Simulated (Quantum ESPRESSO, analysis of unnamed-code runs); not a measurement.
Computed results, one entry a study.

SiC (P6_3mc):V_Si (Si site 1), the line between charges 0/−1 (Quantum ESPRESSO). The cell holds 95 atoms: 47 Si and 48 C. Its edges and angles: a = 10.714 Å, b = 10.714 Å, c = 10.126 Å, α = 90.0°, β = 90.0°, γ = 120.0°. It derives from SiC. Nearest the centre at fractional (0.500, 0.500, 0.500): C67 at 2.07 Å, C87 at 2.08 Å, C91 at 2.08 Å, C45 at 2.08 Å, Si50 at 3.08 Å, Si74 at 3.08 Å, Si3 at 3.08 Å, Si79 at 3.08 Å. The cell carries charge −1. The calculation used Quantum ESPRESSO plane-wave DFT, PBE, GBRV 1.5 PBE potentials; relaxation of all atoms of a defect supercell at fixed charge in a uniform background (and 2 further levels or steps) in Quantum ESPRESSO 7.5 and analysis of the unnamed code runs 0.2.0, with cutoff 612.256 eV, 200 bands, potential files Si: si_pbe_v1.uspp.F.UPF, C: c_pbe_v1.2.uspp.F.UPF, valence Si: 4.0, C: 4.0 e, potential kinds Si: us, C: us in one of its runs. The ΔQ is 0.42 amu½ Å, the relaxation energy of charge 0 is 0.07 eV and the relaxation energy of charge minus 1 is 0.08 eV. The Huang–Rhys factor of charge minus 1 is 1.3. It took 12 runs, 76 min in all on 4 MPI ranks of Arm Neoverse V2, shared host (the runs of this entry). The change of charge moves the atoms by ΔQ = 0.42 amu½ Å, and the cell's lattice takes up 0.07 eV (charge 0) and 0.08 eV (charge −1). From the minimum of charge −1 to that of charge 0 the largest moves are 0.02 to 0.03 Å, by 3 Si and 4 C atoms, 2.1 to 3.1 Å from the defect's centre. The cell carries charge −1 in a uniform background. These are differences at fixed charge from uncorrected cell energies; ions beyond the cell can't answer, so in an ionic host they are too small. A state holds opposite spins on neighbouring atoms (absolute moment well over the net one), so it is no pure spin state, and other spins weren't tried. No level is placed here, since that needs the host's edges and a correction. Limits: one start from small random displacements, which can miss a deeper distorted minimum; one cell of 95 atoms at the zone centre, images 10.1 Å apart; that one point can miss the host's band edges, so a level near an edge may be bound by the sampling alone; PBE makes the gap too small and tends to spread out bound carriers.

[Hosts, paths, dates, database ids (printed as entryN), source tags and the programs' standing remarks are cut or masked in the printed files.]
